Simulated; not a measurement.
# A breaking trace: apex to apex contact, between Cu (111) faces with pyramids, part 3 of 6

Aim: conductance and force as the electrodes are drawn apart.

DFT PBE, plane waves, PAW; relaxation of a junction, electrodes held but for their tips (the session's first sound run).

So far, conductance of the junction (G₀): step 3 (transmission between the leads, displacement -1 Å) 1.01.

## 5. Transmission between the leads, displacement -0.7 Å

This step: DFT PBE, plane waves, PAW; transmission of a junction between electrodes.

The transmission is computed for this geometry in the same way.

The input, input.yaml:

```yaml
crystal:
  lattice:
    - [7.7003928471, 0.0, 0.0]
    - [3.8501964236, 6.6687358247, 0.0]
    - [0.0, 0.0, 20.1787417418]
  atoms:
    - { symbol: Cu, position: [0.722222222, 0.722222222, -1.0e-10] }
    - { symbol: Cu, position: [0.722222222, 0.055555556, -1.0e-10] }
    - { symbol: Cu, position: [0.722222222, 0.388888889, -1.0e-10] }
    - { symbol: Cu, position: [0.055555556, 0.722222222, -1.0e-10] }
    - { symbol: Cu, position: [0.0555555557, 0.0555555557, -1.0e-10] }
    - { symbol: Cu, position: [0.0555555557, 0.3888888887, -1.0e-10] }
    - { symbol: Cu, position: [0.388888889, 0.722222222, -1.0e-10] }
    - { symbol: Cu, position: [0.3888888887, 0.0555555557, -1.0e-10] }
    - { symbol: Cu, position: [0.388888889, 0.388888889, -1.0e-10] }
    - { symbol: Cu, position: [0.8333333333, 0.8333333333, 0.1038608599] }
    - { symbol: Cu, position: [0.833333333, 0.166666667, 0.1038608599] }
    - { symbol: Cu, position: [0.833333333, 0.5, 0.1038608599] }
    - { symbol: Cu, position: [0.166666667, 0.833333333, 0.1038608599] }
    - { symbol: Cu, position: [0.1666666667, 0.1666666667, 0.1038608599] }
    - { symbol: Cu, position: [0.166666667, 0.5, 0.1038608599] }
    - { symbol: Cu, position: [0.5, 0.833333333, 0.1038608599] }
    - { symbol: Cu, position: [0.5, 0.166666667, 0.1038608599] }
    - { symbol: Cu, position: [0.5, 0.5, 0.1038608599] }
    - { symbol: Cu, position: [0.9444444443, 0.9444444443, 0.2077217204] }
    - { symbol: Cu, position: [0.944444444, 0.277777778, 0.2077217204] }
    - { symbol: Cu, position: [0.9444444443, 0.6111111113, 0.2077217204] }
    - { symbol: Cu, position: [0.277777778, 0.944444444, 0.2077217204] }
    - { symbol: Cu, position: [0.277777778, 0.277777778, 0.2077217204] }
    - { symbol: Cu, position: [0.277777778, 0.611111111, 0.2077217204] }
    - { symbol: Cu, position: [0.6111111113, 0.9444444443, 0.2077217204] }
    - { symbol: Cu, position: [0.611111111, 0.277777778, 0.2077217204] }
    - { symbol: Cu, position: [0.611111111, 0.611111111, 0.2077217204] }
    - { symbol: Cu, position: [0.388852376, 0.388852376, 0.3029859076] }
    - { symbol: Cu, position: [0.722295248, 0.388852376, 0.3029859076] }
    - { symbol: Cu, position: [0.388852376, 0.722295248, 0.3029859076] }
    - { symbol: Cu, position: [0.5, 0.5, 0.3929314261] }
    - { symbol: Cu, position: [0.5, 0.5, 0.5032077136] }
    - { symbol: Cu, position: [0.611147624, 0.611147624, 0.5931532321] }
    - { symbol: Cu, position: [0.277704752, 0.611147624, 0.5931532321] }
    - { symbol: Cu, position: [0.611147624, 0.277704752, 0.5931532321] }
    - { symbol: Cu, position: [0.388888889, 0.388888889, 0.6884174194] }
    - { symbol: Cu, position: [0.388888889, 0.722222222, 0.6884174194] }
    - { symbol: Cu, position: [0.3888888887, 0.0555555557, 0.6884174194] }
    - { symbol: Cu, position: [0.722222222, 0.388888889, 0.6884174194] }
    - { symbol: Cu, position: [0.722222222, 0.722222222, 0.6884174194] }
    - { symbol: Cu, position: [0.722222222, 0.055555556, 0.6884174194] }
    - { symbol: Cu, position: [0.0555555557, 0.3888888887, 0.6884174194] }
    - { symbol: Cu, position: [0.055555556, 0.722222222, 0.6884174194] }
    - { symbol: Cu, position: [0.0555555557, 0.0555555557, 0.6884174194] }
    - { symbol: Cu, position: [0.5, 0.5, 0.7922782799] }
    - { symbol: Cu, position: [0.5, 0.833333333, 0.7922782799] }
    - { symbol: Cu, position: [0.5, 0.166666667, 0.7922782799] }
    - { symbol: Cu, position: [0.833333333, 0.5, 0.7922782799] }
    - { symbol: Cu, position: [0.8333333333, 0.8333333333, 0.7922782799] }
    - { symbol: Cu, position: [0.833333333, 0.166666667, 0.7922782799] }
    - { symbol: Cu, position: [0.166666667, 0.5, 0.7922782799] }
    - { symbol: Cu, position: [0.166666667, 0.833333333, 0.7922782799] }
    - { symbol: Cu, position: [0.1666666667, 0.1666666667, 0.7922782799] }
    - { symbol: Cu, position: [0.611111111, 0.611111111, 0.8961391399] }
    - { symbol: Cu, position: [0.6111111113, 0.9444444443, 0.8961391399] }
    - { symbol: Cu, position: [0.611111111, 0.277777778, 0.8961391399] }
    - { symbol: Cu, position: [0.9444444443, 0.6111111113, 0.8961391399] }
    - { symbol: Cu, position: [0.9444444443, 0.9444444443, 0.8961391399] }
    - { symbol: Cu, position: [0.944444444, 0.277777778, 0.8961391399] }
    - { symbol: Cu, position: [0.277777778, 0.611111111, 0.8961391399] }
    - { symbol: Cu, position: [0.277777778, 0.944444444, 0.8961391399] }
    - { symbol: Cu, position: [0.277777778, 0.277777778, 0.8961391399] }
kpoints:
  mp_grid: { grid: [4, 4, 1] }
scf:
  occupations: { method: fermi_dirac, width: 0.1 }
hamiltonian:
  xc: pbe
output:
  transmission:
    leads: [[53, 0]]
    e_range: [-0.28, 0.28]
    de: 0.035
    kmesh: [4, 4]
  write_potential: true
  write_density: true
  volumetric_format: npy
```

Command:

```console
$ dft run input.yaml --threads 8 --pin off --max-ram 20480MiB --backend cpu --events-out ev --progress --plain --runs-dir out
```

Numbers of over 12 decimals in the logs are rounded to 6 here.

The log of the run:

```text
[...]
Crystal: 62 atoms, lattice volume = 1036.216 Å³
Basis set: ecut = 420 eV, 20209 PW (Γ)
Bands: 707, of which v1, the nominal top of the filled ones, is band 589 counted from 1 (588 counted from 0)
Symmetry: 12 space group operations
[...]
k-points: 4 of 16
[...]
SCF iter   1: F=—  HF=-410747.893915 eV  |F-HF|=—  |Δ(HF+E_count)|=         —  Δρ=3.17e-3  dr2=1.35e-1  ethr=1.77e-3  ⟨swp⟩=5.8  Hψ=10074  notcnv=0  defer=175
[...]
SCF iter  11: F=-410747.882535 eV  HF=-410747.882535 eV  |F-HF|=9.90e-9  |Δ(HF+E_count)|=   4.20e-8  Δρ=1.80e-6  dr2=4.10e-8  ethr=8.49e-12  ⟨swp⟩=11.5  Hψ=13680  notcnv=0
SCF 1 converged in 11 iterations: F = -410747.882535 eV  dr2 = 4.10e-8
[...]
transmission: 19 of 104 steps passed
transmission: 26 of 104 steps passed
[...]
transmission: 104 of 104 steps passed
[...]
SCF converged after 11 iterations
Free energy (F): -410747.882535 eV
[...]
Internal energy: -410747.106365 eV  (E = F + TS)
E sigma→0 (E₀):  -410747.494450 eV
Entropy (-TS):   -0.776169 eV (-12.519 meV/atom)
Fermi energy:    10.520574 eV
[...]
--- Band table (eV) ---
  k-point 0: bands = [... 585 lower, 9.7075, 9.7349, 9.7349, 9.7360, 9.8123, 10.2264, 10.5667, 10.5667, ... 114 higher]
  k-point 1: bands = [... 585 lower, 9.9284, 9.9850, 10.1623, 10.2359, 10.2576, 10.4962, 10.5554, 10.7135, ... 114 higher]
  k-point 2: bands = [... 585 lower, 10.4983, 10.5097, 10.5106, 10.5243, 10.5590, 10.7125, 10.7565, 10.9477, ... 114 higher]
  k-point 3: bands = [... 585 lower, 10.3314, 10.5277, 10.5376, 10.5640, 10.6176, 10.7180, 10.9507, 10.9954, ... 114 higher]
--- Transmission ---
  basis      : 451 plane waves across, 26 finite elements along
  points     : 4, standing for a mesh of 4 x 4
[...]
filled         : 17.7 meV over the level at which it is neutral
    channels       : 7.312500e0 a spin
[...]
junction   : crystal 0 to crystal 0, -0.35 to 17.73 Å
    transmission   : 1.018926e0 a spin
[...]
resistance     : 5.6922e-3 Ω µm² beyond half of each lead's own
```

Elapsed: 9.1 min, on 8 threads of Intel Xeon at 2.70GHz, shared host; peak memory 11 GiB.

This step gave:

| Property | Result |
| --- | --- |
| energy at zero smearing | -410747.4945 eV |
| transmission at the energy nearest the Fermi level, one spin | 1.019 |
| step of the lead's Hamiltonian | 27.2 meV |
| conductance of the junction | 1.004 G₀ |
| conductance of the bulk lead, a 3×3 cell, mean over the mesh | 7.306 G₀ |

Table of transmission, one spin by energy, zero at the Fermi level:

| energy (eV) | transmission, one spin |
| --- | --- |
| -0.280 | 1.03 |
| -0.245 | 1.02 |
| -0.210 | 1.00 |
| -0.175 | 0.970 |
| -0.140 | 0.892 |
| -0.105 | 0.789 |
| -0.070 | 0.845 |
| -0.035 | 0.935 |
| 0.000 | 1.02 |
| 0.035 | 1.08 |
| 0.070 | 1.11 |
| 0.105 | 1.11 |
| 0.140 | 1.12 |
| 0.175 | 1.12 |
| 0.210 | 1.12 |
| 0.245 | 1.12 |
| 0.280 | 1.12 |

The conductance is 1.00 G₀. The conductance is 0.99 times that of the last run that gave one. The lead's Hamiltonian steps by 27.2 meV, which the program calls too much for a lead. The largest term of the program's error estimate is 17 %, from the k-mesh.

## 6. Relaxing the junction, displacement -0.4 Å

This step: DFT PBE, plane waves, PAW; relaxation of a junction, electrodes held but for their tips.

The electrodes are moved to a displacement of -0.4 Å, starting from the last relaxed geometry, with the added length put in thirds behind each tip atom and into one gap between the tips; the free atoms then relax.

The cell differs from the one that the last finished run ended in (c 20.179 → 20.479 Å).

The input, input.yaml:

```yaml
crystal:
  lattice:
    - [7.7003928471, 0.0, 0.0]
    - [3.8501964236, 6.6687358247, 0.0]
    - [0.0, 0.0, 20.4787417418]
  atoms:
    - { symbol: Cu, position: [0.722222222, 0.722222222, 0.0] }
    - { symbol: Cu, position: [0.722222222, 0.055555556, 0.0] }
    - { symbol: Cu, position: [0.722222222, 0.388888889, 0.0] }
    - { symbol: Cu, position: [0.055555556, 0.722222222, 0.0] }
    - { symbol: Cu, position: [0.055555556, 0.055555556, 0.0] }
    - { symbol: Cu, position: [0.055555556, 0.388888889, 0.0] }
    - { symbol: Cu, position: [0.388888889, 0.722222222, 0.0] }
    - { symbol: Cu, position: [0.388888889, 0.055555556, 0.0] }
    - { symbol: Cu, position: [0.388888889, 0.388888889, 0.0] }
    - { symbol: Cu, position: [0.833333333, 0.833333333, 0.102339367] }
    - { symbol: Cu, position: [0.833333333, 0.166666667, 0.102339367] }
    - { symbol: Cu, position: [0.833333333, 0.5, 0.102339367] }
    - { symbol: Cu, position: [0.166666667, 0.833333333, 0.102339367] }
    - { symbol: Cu, position: [0.166666667, 0.166666667, 0.102339367] }
    - { symbol: Cu, position: [0.166666667, 0.5, 0.102339367] }
    - { symbol: Cu, position: [0.5, 0.833333333, 0.102339367] }
    - { symbol: Cu, position: [0.5, 0.166666667, 0.102339367] }
    - { symbol: Cu, position: [0.5, 0.5, 0.102339367] }
    - { symbol: Cu, position: [0.944444444, 0.944444444, 0.204678735] }
    - { symbol: Cu, position: [0.944444444, 0.277777778, 0.204678735] }
    - { symbol: Cu, position: [0.944444444, 0.611111111, 0.204678735] }
    - { symbol: Cu, position: [0.277777778, 0.944444444, 0.204678735] }
    - { symbol: Cu, position: [0.277777778, 0.277777778, 0.204678735] }
    - { symbol: Cu, position: [0.277777778, 0.611111111, 0.204678735] }
    - { symbol: Cu, position: [0.611111111, 0.944444444, 0.204678735] }
    - { symbol: Cu, position: [0.611111111, 0.277777778, 0.204678735] }
    - { symbol: Cu, position: [0.611111111, 0.611111111, 0.204678735] }
    - { symbol: Cu, position: [0.388852376, 0.388852376, 0.298547365] }
    - { symbol: Cu, position: [0.722295248, 0.388852376, 0.298547365] }
    - { symbol: Cu, position: [0.388852376, 0.722295248, 0.298547365] }
    - { symbol: Cu, position: [0.5, 0.5, 0.392058354] }
    - { symbol: Cu, position: [0.5, 0.5, 0.505602279] }
    - { symbol: Cu, position: [0.611147624, 0.611147624, 0.599113268] }
    - { symbol: Cu, position: [0.277704752, 0.611147624, 0.599113268] }
    - { symbol: Cu, position: [0.611147624, 0.277704752, 0.599113268] }
    - { symbol: Cu, position: [0.388888889, 0.388888889, 0.692981898] }
    - { symbol: Cu, position: [0.388888889, 0.722222222, 0.692981898] }
    - { symbol: Cu, position: [0.388888889, 0.055555556, 0.692981898] }
    - { symbol: Cu, position: [0.722222222, 0.388888889, 0.692981898] }
    - { symbol: Cu, position: [0.722222222, 0.722222222, 0.692981898] }
    - { symbol: Cu, position: [0.722222222, 0.055555556, 0.692981898] }
    - { symbol: Cu, position: [0.055555556, 0.388888889, 0.692981898] }
    - { symbol: Cu, position: [0.055555556, 0.722222222, 0.692981898] }
    - { symbol: Cu, position: [0.055555556, 0.055555556, 0.692981898] }
    - { symbol: Cu, position: [0.5, 0.5, 0.795321265] }
    - { symbol: Cu, position: [0.5, 0.833333333, 0.795321265] }
    - { symbol: Cu, position: [0.5, 0.166666667, 0.795321265] }
    - { symbol: Cu, position: [0.833333333, 0.5, 0.795321265] }
    - { symbol: Cu, position: [0.833333333, 0.833333333, 0.795321265] }
    - { symbol: Cu, position: [0.833333333, 0.166666667, 0.795321265] }
    - { symbol: Cu, position: [0.166666667, 0.5, 0.795321265] }
    - { symbol: Cu, position: [0.166666667, 0.833333333, 0.795321265] }
    - { symbol: Cu, position: [0.166666667, 0.166666667, 0.795321265] }
    - { symbol: Cu, position: [0.611111111, 0.611111111, 0.897660633] }
    - { symbol: Cu, position: [0.611111111, 0.944444444, 0.897660633] }
    - { symbol: Cu, position: [0.611111111, 0.277777778, 0.897660633] }
    - { symbol: Cu, position: [0.944444444, 0.611111111, 0.897660633] }
    - { symbol: Cu, position: [0.944444444, 0.944444444, 0.897660633] }
    - { symbol: Cu, position: [0.944444444, 0.277777778, 0.897660633] }
    - { symbol: Cu, position: [0.277777778, 0.611111111, 0.897660633] }
    - { symbol: Cu, position: [0.277777778, 0.944444444, 0.897660633] }
    - { symbol: Cu, position: [0.277777778, 0.277777778, 0.897660633] }
kpoints:
  mp_grid: { grid: [2, 2, 1] }
scf:
  occupations: { method: fermi_dirac, width: 0.1 }
hamiltonian:
  xc: pbe
relax:
  constraints:
    - { sites: [0, 1, 2, 3, 4, 5, 6, 7, 8, 9, 10, 11, 12, 13, 14, 15, 16, 17, 18, 19, 20, 21, 22, 23, 24, 25, 26, 35, 36, 37, 38, 39, 40, 41, 42, 43, 44, 45, 46, 47, 48, 49, 50, 51, 52, 53, 54, 55, 56, 57, 58, 59, 60, 61] }
  f_tol: 0.06
  max_steps: 35
basis:
  ecutwfc: "350 eV"
```

The log of the run:

```text
[...]
Crystal: 62 atoms, lattice volume = 1051.622 Å³
Basis set: ecut = 350 eV, 15645 PW (Γ), exchange–correlation on 96×96×250 points (8 copies of the dense FFT grid, shifted against one another)
Bands: 707, of which v1, the nominal top of the filled ones, is band 589 counted from 1 (588 counted from 0)
Symmetry: 12 space group operations
[...]
k-points: 2 of 4
[...]
- { symbol: Cu, position: [0.055556, 0.388889, -1.4516128722439778e-10] }
    - { symbol: Cu, position: [0.388889, 0.722222, -1.4516128722439778e-10] }
    - { symbol: Cu, position: [0.388889, 0.055556, -1.4516128722439778e-10] }
[...]
- { symbol: Cu, position: [0.944444444, 0.277778, 0.897661] }
    - { symbol: Cu, position: [0.277777778, 0.611111111, 0.897661] }
    - { symbol: Cu, position: [0.277778, 0.944444444, 0.897661] }
    - { symbol: Cu, position: [0.277778, 0.277777778, 0.897661] }
[key lines of the parts left out:]
SCF converged after 9 iterations
Free energy (F): -410745.756055 eV
Fermi energy:    10.334854 eV
```

It took 64 s on 8 threads; peak memory 4.7 GiB.

The steps of the relaxation:

| step | energy less that of the first step (eV) | largest force component (eV/Å) |
| --- | --- | --- |
| 1 | 0.0000 | 0.2310 |
| 2 | -0.0184 | 0.1448 |
| 3 | -0.0318 | 0.0092 |

The run keeps the 12 symmetry operations that it works with, so distortions that break them were not tested.

The atoms that moved most (Å):

| atom | dx | dy | dz | length |
| --- | --- | --- | --- | --- |
| Cu35 | 0.000 | 0.023 | -0.028 | 0.036 |
| Cu34 | 0.020 | -0.012 | -0.028 | 0.036 |
| Cu33 | -0.020 | -0.012 | -0.028 | 0.036 |
| Cu29 | -0.020 | 0.012 | 0.028 | 0.036 |
| Cu28 | 0.020 | 0.012 | 0.028 | 0.036 |
| Cu30 | 0.000 | -0.023 | 0.028 | 0.036 |
| Cu32 | 0.000 | 0.000 | -0.012 | 0.012 |
| Cu31 | 0.000 | 0.000 | 0.012 | 0.012 |

The largest force component on a free atom ends at 0.009 eV/Å, under the limit of 0.06. 

(Part 3 of 6 ends here.)

[Logs are printed without paths, hosts, clocks, repeated set-up lines and the standing remarks that a program may print on its own settings, such as how far it seeks lower states.]

[Hosts, paths, dates, database ids (printed as entryN), source tags and the programs' standing remarks are cut or masked in the printed files.]
